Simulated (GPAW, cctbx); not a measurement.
# Reading charge transfer from structure factors

Li2CuSbBr6, Fm-3m (no. 225), a = 10.8663 Å, b = 10.8663 Å, c = 10.8663 Å, α = 90.00°, β = 90.00°, γ = 90.00°.

```
atom  mult.    x    y       z
 Sb1      4    0    0       0
 Br1     24    0    0  0.7423
 Cu1      4  1/2    0       0
 Li1      8  1/4  3/4     3/4
```

The start was made by putting kin elements into a known structure type; the compound need not exist, or be stable, in this form.

Absolute values of the static structure factors of the conventional cell from DFT (PBE, GPAW) against free spherical atoms, in electrons:

```
hkl  d (Å)  free atoms  crystal
111  6.274       44.23    43.79
020  5.433      545.55   547.08
022  3.842       55.28    51.91
131  3.276       86.49    86.57
222  3.137      449.62   451.73
040  2.717      957.39   957.96
133  2.493      123.98   124.08
042  2.430      458.35   458.44
242  2.218       45.78    46.30
333  2.091      158.13   158.16
```

**Question.** Which way does charge move, and which reflections show it best?

Project each element's phase sum on the total phase. At low angle |F| should rise if density moves to atoms that scatter in phase and fall if it moves to atoms that scatter against it.

| hkl | Sb in phase | Br in phase | Cu in phase | Li in phase | change (e) | (%) |
| --- | --- | --- | --- | --- | --- | --- |
| 111 | +4.0 | -1.2 | -4.0 | 0.0 | -0.44 | -1.0 |
| 020 | +4.0 | +8.0 | +4.0 | -8.0 | +1.53 | +0.3 |
| 022 | +4.0 | -7.9 | +4.0 | +8.0 | -3.38 | -6.1 |
| 131 | +4.0 | +0.4 | -4.0 | 0.0 | +0.07 | +0.1 |
| 222 | -4.0 | +23.9 | -4.0 | +8.0 | +2.12 | +0.5 |
| 040 | +4.0 | +23.8 | +4.0 | +8.0 | +0.57 | +0.1 |
| 133 | +4.0 | +1.9 | -4.0 | 0.0 | +0.10 | +0.1 |
| 042 | +4.0 | +7.9 | +4.0 | -8.0 | +0.09 | 0.0 |

Low-angle reflections that set elements apart and change by more than 0.05 e: 111, 020, 022, 131, 222, 133 and 042. The real-space density gives Voronoi charges Sb +0.39, Br -0.23, Cu +0.16, Li +0.43 e. The signs that these charges predict hold for 111, 020, 022, 222 and 042 and fail for 131 and 133, so the simple rule can't give the direction here. The reflections see the density near the nuclei and the atoms' change of size and shape; Voronoi cells count what crosses the midplanes.

Run times and hardware (Li2CuSbBr6), on shared hosts:

| program | run | level | atoms | k-mesh | cutoff | hardware | wall time |
| --- | --- | --- | --- | --- | --- | --- | --- |
| GPAW | relaxation | PBE | 10 | 2×2×2 | 670 eV | 4 MPI ranks of Intel Xeon Platinum 8488C (Sapphire Rapids) | 2.8 min |
| GPAW | SCF and density | PBE | 10 | 3×3×3 | 550 eV | 4 MPI ranks of Intel Xeon Platinum 8488C (Sapphire Rapids) | 24 s |
| cctbx | structure factors | – | – | – | – | 1 thread of Intel Xeon Platinum 8488C (Sapphire Rapids) | 0.35 s |

Each time is that of one step. Some steps read the files of earlier runs, which need not all be listed here.

[Outputs are excerpts: Python notices, other lines and further rows are left out; steps that failed or that the build refused (PBEsol, TPSS) are not shown.]

[Logs are printed without paths, hosts, clocks, repeated set-up lines and the standing remarks that a program may print on its own settings, such as how far it seeks lower states.]
